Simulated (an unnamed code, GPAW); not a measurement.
## Ga chain with a Ti atom bridging one bond: current against bias, fitted and tested on a withheld row

System: Ga chain with a Ti atom bridging one bond, 12 Ga and 1 Ti in the cell. Cell as run: a = 9.000, b = 9.000, c = 30.800 Å, angles 90.0, 90.0, 90.0°, 13 atoms.

Method: unnamed-code plane waves; relaxation of the junction with the lead ends held; GPAW LCAO, PAW setups; Landauer transmission from Green's functions with principal layers (ASE), zero bias (GPAW 26.7.0). Settings shared by all rows: DZP basis, PBE, grid spacing 0.2 Å, smearing width 0.1 eV, energies (-2, 2, 0.025) eV, broadening 0.0001 eV, 1×1×3 SCF mesh, 15 k-points along the leads, period 7.65 Å, temperature 300 K. The run had no spin polarisation, so a magnetic state, which chains and small molecules with open shells often have, wasn't tested. The currents use the zero-bias T(E) throughout, which holds only while the bias is small against the distance to the nearest feature.

Current through one cell, from the zero-bias transmission. not self-consistent under bias; the bias window is split evenly.

Results; the value marked ? is withheld:

| bias (V) | current (μA) |
| --- | --- |
| 0.1 | 7.9 |
| 0.2 | 16.0 |
| 0.5 | 36.4 |
| 1 | 60.5 |
| 1.5 | ? |
| 2 | 116.8 |

What current should the row at bias = 1.5 V hold? Fit a suitable law to the other rows.

**Law.** With a transmission fixed at zero bias and a window split evenly, the current is odd in the bias: the first term is the conductance and the next ones follow the change of the transmission across the window. In symbols, I = c1 V + c3 V³ + c5 V⁵, with current in μA.

**Fit.** Least squares on 5 rows gives c1 = 78.686, c3 = -22.604 and c5 = 4.3831.

| bias (V) | computed | fit | computed − fit |
| --- | --- | --- | --- |
| 0.1 | 7.9 | 7.85 | 0.05 |
| 0.2 | 16.0 | 15.56 | 0.44 |
| 0.5 | 36.4 | 36.65 | -0.25 |
| 1 | 60.5 | 60.47 | 0.03 |
| 2 | 116.8 | 116.80 | 0.00 |

In this fit the linear term is a conductance of 1.02 G₀ (G₀ = 77.48 μS).

**Prediction.** At bias = 1.5 V the law predicts 75.02 μA. The computed value is 83.2 μA, 8.18 above the prediction (10.9 % of it). The row lies between fitted rows, so this is an interpolation. The miss is 36 times the rms residual of the fit, 0.23.

So the prediction fails: the law follows the fitted rows but not this one.

Run time: 67 s on 1 thread of Arm Neoverse V2, shared host (GPAW, transmission, PBE, LCAO, TiGa12, 13 atoms, k-mesh 1×1×3, basis dzp, transverse mesh 1×1).

[Hosts, paths, dates, database ids (printed as entryN), source tags and the programs' standing remarks are cut or masked in the printed files.]
